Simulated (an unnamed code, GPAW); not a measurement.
**Dielectric function and optical constants of BiAs (model structure)**

Aim: the dielectric function of BiAs (model structure), and the optical constants that follow from it. The structure is a model built here, which may or may not match a known phase. It was built so: All Sb replaced by Bi in the R-3m structure of SbAs. The cell is first relaxed with the unnamed code.

Method: DFT, revPBE, plane-wave PAW (GPAW data sets), scalar-relativistic, RPA, optical limit, in GPAW 26.7.0.

## Step 1: Set-up

It takes space group R-3m (No. 166, trigonal). The conventional cell has a = 4.152 Å, b = 4.152 Å, c = 11.177 Å, α = 90.00°, β = 90.00°, γ = 120.00°. Nearest to Bi lie 6 As at 3.04 Å. As has 6 Bi at 3.04 Å nearest. All Sb replaced by Bi in the R-3m structure of SbAs. Farther neighbours are not listed.

## Step 2: Relaxation

The structure was built or cut out here, so it is relaxed before any spectrum is computed.

This step: DFT, revPBE, plane-wave PAW, default files, scalar-relativistic, relaxation (unnamed code).

input.yaml reads:

```yaml
crystal:
  lattice:
    - [2.07594099, 1.19854509, 3.7257438]
    - [-2.07594099, 1.19854509, 3.7257438]
    - [0.0, -2.39709018, 3.7257438]
  atoms:
    - { symbol: Bi, position: [0.5, 0.5, 0.5] }
    - { symbol: As, position: [0.0, 0.0, 0.0] }
kpoints:
  mp_grid: { grid: [7, 7, 7] }
scf:
  occupations: { method: fermi_dirac, width: 0.05 }
hamiltonian:
  xc: revpbe
output:
  forces: true
  stress: true
relax:
  f_tol: 0.02
  max_steps: 50
  cell: {}
```

On the command line:

```bash
$ dft run input.yaml --threads 1 --pin off --max-ram 4096MiB --backend cpu --events-out ev --progress --plain --runs-dir out
```

Numbers of over 12 decimals in the logs are rounded to 6 here.

Output:

```text
Engine: dft, aarch64-unknown-linux-gnu
Pseudopotentials: kind: paw
Pseudopotential: Bi, paw, valence charge 15, recommended cutoff 420 eV (normal), Bi.paw
Pseudopotential: As, paw, valence charge 15, recommended cutoff 420 eV (normal), As.paw
Functional definition: revPBE
  parameter kappa = 1.245
  parameter beta = 0.066725
  exchange = pbe_x(kappa = kappa, mu = beta*pi^2/3)
  correlation = pbe_c(beta = beta)
Crystal: 2 atoms, lattice volume = 55.620 Å³
Basis set: ecut = 420 eV, 1087 PW (Γ), exchange–correlation on 60×60×60 points (8 copies of the dense FFT grid, shifted against one another)
Bands: 19, of which v1, the nominal top of the filled ones, is band 15 counted from 1 (14 counted from 0)
Symmetry: 12 space group operations
Space group: R-3m (ITA 166), of the structure as read, at distance tolerance 3.8e-5 Å
k-points: 44 of 343
Non-local potential: Bi, projectors of the file, l = 0: 2, l = 1: 2, l = 2: 2, l = 3: 2
Non-local potential: As, projectors of the file, l = 0: 2, l = 1: 2, l = 2: 3, l = 3: 1
PAW form: soft (Blöchl's): semilocal exchange-correlation on the pseudo side does not see the compensation charge
PAW frozen core: Bi, regenerated for the run's functional, and the local potential with it (the file was generated under x = pbe(κ = 0.804, μ = 0.219515), c = pbe(β = 0.066725))
PAW frozen core: As, regenerated for the run's functional, and the local potential with it (the file was generated under x = pbe(κ = 0.804, μ = 0.219515), c = pbe(β = 0.066725))
PAW one-centre angular grid: Bi, 590 points (default); XC on 64 Gauss nodes
PAW one-centre angular grid: As, 590 points (default); XC on 64 Gauss nodes
Initial density: superposition of atomic densities (neutral atoms: chi_scale 0, normalization atom), corrected by the library's trained network
Initial wavefunctions: pseudopotential atomic-orbital guess
Functional: x = revpbe(κ = 1.245, μ = 0.219515), c = pbe(β = 0.066725)
SCF iter   1: F=—  HF=-17267.857148 eV  |F-HF|=—  |Δ(HF+E_count)|=         —  Δρ=1.84e-3  dr2=1.76e-3  ethr=1.77e-3  ⟨swp⟩=6.2  Hψ=4026  notcnv=0
preconditioner: auto → Kerker (q_TF=auto, 2.462 Å⁻¹)  [metal: Δε(μ)=0.086 eV  Ē_g=9.256 eV  σ=0.050 eV  W_gap=0.40  n_scr=14 (ndim 8)  ℏωp=15.7 eV  f_vac=0.000  D(μ)=0.72/eV (n_scr^D=0)]
SCF iter   2: F=—  HF=-17267.855911 eV  |F-HF|=—  |Δ(HF+E_count)|=   1.24e-3  Δρ=7.96e-4  dr2=3.49e-4  ethr=5.86e-6  ⟨swp⟩=2.0  Hψ=1797  notcnv=0
SCF iter   3: F=—  HF=-17267.855915 eV  |F-HF|=—  |Δ(HF+E_count)|=   4.08e-6  Δρ=3.70e-4  dr2=8.75e-5  ethr=1.16e-6  ⟨swp⟩=2.0  Hψ=1056  notcnv=0
SCF iter   4: F=—  HF=-17267.855926 eV  |F-HF|=—  |Δ(HF+E_count)|=   1.16e-5  Δρ=8.78e-5  dr2=3.54e-6  ethr=2.92e-7  ⟨swp⟩=2.0  Hψ=1003  notcnv=0
SCF iter   5: F=—  HF=-17267.855931 eV  |F-HF|=—  |Δ(HF+E_count)|=   4.29e-6  Δρ=4.17e-5  dr2=1.00e-6  ethr=1.18e-8  ⟨swp⟩=2.2  Hψ=1103  notcnv=0
SCF iter   6: F=-17267.855932 eV  HF=-17267.855932 eV  |F-HF|=7.74e-8  |Δ(HF+E_count)|=   1.54e-6  Δρ=1.19e-5  dr2=9.26e-8  ethr=3.33e-10  ⟨swp⟩=3.9  Hψ=3469  notcnv=0
SCF 1 converged in 6 iterations: F = -17267.855932 eV  dr2 = 9.26e-8
  greatest PAW one-centre occupation: 0.999 electrons in one spin orbital (limit 2), on the As atom at site 1 (counted from 0), in its partial waves of l = 2
relax step   1: F+E_penalty+E_count = -17267.85593240 eV  Δ(F+E_penalty+E_count) = +0.000e0 eV  max|allowed force component| = 8.625e-29 eV/Å  Δτ_max = 0.0000 Å  P = +0.007 GPa  Ω = 55.620 Å³  (6 SCF iters, dr2 threshold 1.00e-7 eV, accepted)
Crystal: 2 atoms, lattice volume = 55.840 Å³
Basis set: ecut = 420 eV, 1079 PW (Γ), exchange–correlation on 60×60×60 points (8 copies of the dense FFT grid, shifted against one another)
Initial density: handed on by an earlier stage of this run
Initial wavefunctions: those handed on with the density
iter 1 solved again at ethr=8.27e-6 eV; its pass at ethr=3.10e-3 eV (dr2=2.48e-3 eV) is discarded
SCF iter   1: F=—  HF=-17267.908299 eV  |F-HF|=—  |Δ(HF+E_count)|=         —  Δρ=1.71e-3  dr2=2.67e-3  ethr=8.27e-6  ⟨swp⟩=2.7  Hψ=6062  notcnv=0
preconditioner: auto → none  [insulator: Δε(μ)=0.418 eV  Ē_g=9.275 eV  σ=0.050 eV  W_gap=0.97  n_scr=14 (ndim 8)  ℏωp=15.7 eV  f_vac=0.002  D(μ)=0.03/eV (n_scr^D=0)  ε∞_Penn≈3.9]
SCF iter   2: F=—  HF=-17267.907776 eV  |F-HF|=—  |Δ(HF+E_count)|=   5.22e-4  Δρ=7.53e-4  dr2=4.59e-4  ethr=8.27e-6  ⟨swp⟩=1.5  Hψ=871  notcnv=0
SCF iter   3: F=—  HF=-17267.907764 eV  |F-HF|=—  |Δ(HF+E_count)|=   1.23e-5  Δρ=1.67e-4  dr2=1.66e-5  ethr=1.53e-6  ⟨swp⟩=2.0  Hψ=1038  notcnv=0
SCF iter   4: F=—  HF=-17267.907759 eV  |F-HF|=—  |Δ(HF+E_count)|=   4.62e-6  Δρ=2.76e-5  dr2=4.82e-7  ethr=5.52e-8  ⟨swp⟩=2.6  Hψ=1426  notcnv=0
iter 5 did not close the SCF: its close was put off for the readings that it lacked (scf_convergence_deferred on its scf_iter line)
SCF iter   5: F=-17267.907760 eV  HF=-17267.907760 eV  |F-HF|=2.04e-9  |Δ(HF+E_count)|=   4.57e-8  Δρ=1.00e-5  dr2=4.46e-8  ethr=1.61e-9  ⟨swp⟩=2.0  Hψ=1496  notcnv=0
SCF iter   6: F=-17267.907760 eV  HF=-17267.907760 eV  |F-HF|=4.08e-9  |Δ(HF+E_count)|=   4.23e-8  Δρ=2.72e-6  dr2=3.61e-9  ethr=1.49e-10  ⟨swp⟩=3.0  Hψ=3655  notcnv=0
SCF 2 converged in 6 iterations: F = -17267.907760 eV  dr2 = 3.61e-9
relax step   2: F+E_penalty+E_count = -17267.90775955 eV  Δ(F+E_penalty+E_count) = -5.183e-2 eV  max|allowed force component| = 1.709e-29 eV/Å  Δτ_max = 0.0000 Å  P = -0.056 GPa  Ω = 55.840 Å³  energy of the carried Pulay correction = -3.590e-5 eV  (6 SCF iters, dr2 threshold 2.00e-7 eV, accepted)
Crystal: 2 atoms, lattice volume = 55.703 Å³
Basis set: ecut = 420 eV, 1067 PW (Γ), exchange–correlation on 60×60×60 points (8 copies of the dense FFT grid, shifted against one another)
iter 1 solved again at ethr=6.05e-7 eV; its pass at ethr=3.10e-3 eV (dr2=1.82e-4 eV) is discarded
SCF iter   1: F=—  HF=-17267.909171 eV  |F-HF|=—  |Δ(HF+E_count)|=         —  Δρ=4.60e-4  dr2=1.83e-4  ethr=6.05e-7  ⟨swp⟩=3.1  Hψ=6452  notcnv=0
preconditioner: auto → none  [insulator: Δε(μ)=0.420 eV  Ē_g=9.286 eV  σ=0.050 eV  W_gap=0.97  n_scr=14 (ndim 8)  ℏωp=15.7 eV  f_vac=0.002  D(μ)=0.02/eV (n_scr^D=0)  ε∞_Penn≈3.9]
SCF iter   2: F=—  HF=-17267.909158 eV  |F-HF|=—  |Δ(HF+E_count)|=   1.24e-5  Δρ=2.10e-4  dr2=2.41e-5  ethr=6.05e-7  ⟨swp⟩=1.9  Hψ=921  notcnv=0
SCF iter   3: F=—  HF=-17267.909169 eV  |F-HF|=—  |Δ(HF+E_count)|=   1.02e-5  Δρ=5.16e-5  dr2=9.58e-7  ethr=8.04e-8  ⟨swp⟩=2.0  Hψ=1054  notcnv=0
SCF iter   4: F=—  HF=-17267.909170 eV  |F-HF|=—  |Δ(HF+E_count)|=   1.14e-6  Δρ=8.50e-6  dr2=3.07e-8  ethr=3.19e-9  ⟨swp⟩=2.0  Hψ=1496  notcnv=0
iter 5 did not close the SCF: its close was put off for the readings that it lacked (scf_convergence_deferred on its scf_iter line)
SCF iter   5: F=-17267.909170 eV  HF=-17267.909170 eV  |F-HF|=2.43e-9  |Δ(HF+E_count)|=   9.83e-8  Δρ=3.00e-6  dr2=2.74e-9  ethr=1.02e-10  ⟨swp⟩=3.0  Hψ=1648  notcnv=0
SCF iter   6: F=-17267.909170 eV  HF=-17267.909170 eV  |F-HF|=3.38e-10  |Δ(HF+E_count)|=  3.93e-10  Δρ=5.97e-7  dr2=1.66e-10  ethr=9.14e-12  ⟨swp⟩=2.1  Hψ=3153  notcnv=0
SCF 3 converged in 6 iterations: F = -17267.909170 eV  dr2 = 1.66e-10
relax step   3: F+E_penalty+E_count = -17267.90916957 eV  Δ(F+E_penalty+E_count) = -1.410e-3 eV  max|allowed force component| = 3.340e-29 eV/Å  Δτ_max = 0.0000 Å  P = +0.093 GPa  Ω = 55.703 Å³  energy of the carried Pulay correction = -1.052e-5 eV  (6 SCF iters, dr2 threshold 2.00e-7 eV, accepted)
[...]
relax step   4: F+E_penalty+E_count = -17267.90987866 eV  Δ(F+E_penalty+E_count) = -7.091e-4 eV  max|allowed force component| = 8.283e-30 eV/Å  Δτ_max = 0.0000 Å  P = -0.003 GPa  Ω = 55.792 Å³  energy of the carried Pulay correction = -2.667e-5 eV  (6 SCF iters, dr2 threshold 2.00e-7 eV, accepted)
Initial wavefunctions: pseudopotential atomic-orbital guess (no wavefunctions were taken with the density)
iter 1 solved again at ethr=1.44e-7 eV; its pass at ethr=3.10e-3 eV (dr2=4.32e-5 eV) is discarded
SCF iter   1: F=—  HF=-17267.909286 eV  |F-HF|=—  |Δ(HF+E_count)|=         —  Δρ=2.93e-4  dr2=1.29e-6  ethr=1.44e-7  ⟨swp⟩=3.8  Hψ=6207  notcnv=0
preconditioner: auto → none  [insulator: Δε(μ)=0.476 eV  Ē_g=9.279 eV  σ=0.050 eV  W_gap=0.98  n_scr=14 (ndim 8)  ℏωp=15.7 eV  f_vac=0.002  D(μ)=0.02/eV (n_scr^D=0)  ε∞_Penn≈3.9]
SCF iter   2: F=—  HF=-17267.909786 eV  |F-HF|=—  |Δ(HF+E_count)|=   5.00e-4  Δρ=1.46e-4  dr2=3.12e-7  ethr=4.29e-9  ⟨swp⟩=2.1  Hψ=1132  notcnv=0
SCF iter   3: F=—  HF=-17267.909958 eV  |F-HF|=—  |Δ(HF+E_count)|=   1.72e-4  Δρ=5.76e-6  dr2=4.18e-9  ethr=1.04e-9  ⟨swp⟩=2.0  Hψ=1074  notcnv=0
SCF iter   4: F=—  HF=-17267.909958 eV  |F-HF|=—  |Δ(HF+E_count)|=   2.15e-7  Δρ=7.83e-7  dr2=7.09e-11  ethr=1.39e-11  ⟨swp⟩=2.0  Hψ=1368  notcnv=0
iter 5 did not close the SCF: its close was put off for the readings that it lacked (scf_convergence_deferred on its scf_iter line)
SCF iter   5: F=-17267.909958 eV  HF=-17267.909958 eV  |F-HF|=4.00e-11  |Δ(HF+E_count)|=   2.80e-9  Δρ=1.63e-7  dr2=4.97e-12  ethr=1.00e-12  ⟨swp⟩=2.5  Hψ=1396  notcnv=0
SCF iter   6: F=-17267.909958 eV  HF=-17267.909958 eV  |F-HF|=3.64e-12  |Δ(HF+E_count)|=  4.37e-11  Δρ=3.50e-8  dr2=2.71e-13  ethr=1.00e-12  ⟨swp⟩=5.0  Hψ=3920  notcnv=0
SCF 5 converged in 6 iterations: F = -17267.909958 eV  dr2 = 2.71e-13
relax step   5: F+E_penalty+E_count = -17267.90995803 eV  Δ(F+E_penalty+E_count) = -7.937e-5 eV  max|allowed force component| = 3.287e-31 eV/Å  Δτ_max = 0.0000 Å  P = -0.004 GPa  Ω = 55.792 Å³  stress off target by 2.50e-2 GPa  SCF on the basis re-selected at this cell (its energy is not comparable with the rows above)  (6 SCF iters)
basis re-selected at this cell: Δ(F+E_penalty+E_count) = -7.937e-5 eV, ΔP = -0.001 GPa vs the last step (what re-selecting the basis moved, of the pressure what is left beyond the Pulay correction that the steps carried, after the strain that the cell walked since its last selection, with what the two solves' SCF thresholds leave and, on support functions, any second-order correction that the steps lacked; it is no m [...]
SCF converged after 6 iterations
Free energy (F): -17267.909958 eV
Harris-Foulkes:  -17267.909958 eV  (|F-HF|=3.64e-12)
Internal energy: -17267.909633 eV  (E = F + TS)
E sigma→0 (E₀):  -17267.909796 eV
Entropy (-TS):   -0.000325 eV (-0.162 meV/atom)
Fermi energy:    10.246595 eV
--- Per-component energies (eV) ---
  E_band       = -333.623868
  E_kinetic    = 402.895429
  E_local      = -3219.888159  (includes V_loc(G=0)·N_el)
  E_nonlocal   = -111.123616
  E_hartree    = 1434.424052
  E_xc         = -230.354053
  E_vxc        = -222.751836  (∫ρ·V_xc dr)
  E_paw        = -12512.694590  (= ΣΔE_a)
  E_vpaw       = -51.603396  (= ΣTr[D̂ρ^β])
  E_aug_tail   = -0.000415  (compensation charges beyond the density's cutoff)
  E_ewald      = -3031.041022
  E_core_change = -0.127259  (= ΣΔE_core)
  E_smearing   = -0.000325  (= −TS)
  E_closure    = 0.000000  (closes the sum)
  Σ components = -17267.909958   (vs F -17267.909958, Δ=0.00e0)
--- Forces (eV/Å), atoms counted from 1 ---
  atom   1  Bi    -0.00000000     0.00000000     0.00000000
  atom   2  As     0.00000000     0.00000000     0.00000000
  max |Σ_I F_I| component: 6.57e-31 eV/Å
--- Stress (GPa, compression-positive) ---
       -0.018115      -0.000000       0.000000
       -0.000000      -0.018115       0.000000
        0.000000       0.000000       0.025015
  P = ⅓ Tr σ = -0.0037 GPa (-0.037 kbar)
--- Relaxed structure (4 steps of the walk, 4 accepted, 1 SCFs on fresh bases) ---
  F+E_penalty+E_count = -17267.90995803 eV   max|allowed force component| = 3.287e-31 eV/Å   (the final SCF, on the basis selected at the relaxed cell)
  cell:  # Å, volume = 55.7920 Å³
    - [2.145051, 1.238446, 3.500308]
    - [-2.145051, 1.238446, 3.500308]
    - [0, -2.476892, 3.500308]
  atoms:
    - { symbol: Bi, position: [0.5, 0.5, 0.500000] }
    - { symbol: As, position: [0, 0, 0] }
```

It took 9.6 s on 1 thread of Arm Neoverse V2, shared host; peak memory 0.36 GiB.

The steps of the relaxation:

| step | energy less that of the first step (eV) | largest force component (eV/Å) | pressure (GPa) | volume (Å³) |
| --- | --- | --- | --- | --- |
| 1 | 0.0000 | 0.0000 | 0.01 | 55.62 |
| 2 | -0.0518 | 0.0000 | -0.06 | 55.84 |
| 3 | -0.0532 | 0.0000 | 0.09 | 55.70 |
| 4 | -0.0539 | 0.0000 | 0.00 | 55.79 |
| 5* | -0.0540 | 0.0000 | 0.00 | 55.79 |

Relaxation steps marked * repeat the geometry before them on a plane-wave basis chosen anew for their cell, so energy and pressure can jump there.

The run keeps the 12 symmetry operations that it works with, so distortions that break them were not tested.

| cell as run | before | after | change |
| --- | --- | --- | --- |
| a (Å) | 4.430 | 4.288 | -3.2 % |
| b (Å) | 4.430 | 4.288 | -3.2 % |
| c (Å) | 4.430 | 4.288 | -3.2 % |
| α (°) | 55.88 | 60.03 | +7.4 % |
| β (°) | 55.88 | 60.03 | +7.4 % |
| γ (°) | 55.88 | 60.03 | +7.4 % |
| volume (Å³/atom) | 27.81 | 27.90 | +0.3 % |

The relaxed structure:

```xyz
2
Lattice="2.1451 1.2384 3.5003 -2.1451 1.2384 3.5003 0.0000 -2.4769 3.5003" Properties=species:S:1:pos:R:3 pbc="T T T"
Bi    0.0000    0.0000    5.2505
As    0.0000    0.0000    0.0000
```

The relaxation ends with a pressure of 0.00 GPa.

[end of part 1 of 3]

[Machine, clock and banner lines and Python warnings are left out of the logs.]

[Logs are printed without paths, hosts, clocks, repeated set-up lines and the standing remarks that a program may print on its own settings, such as how far it seeks lower states.]

[Hosts, paths, dates, database ids (printed as entryN), source tags and the programs' standing remarks are cut or masked in the printed files.]
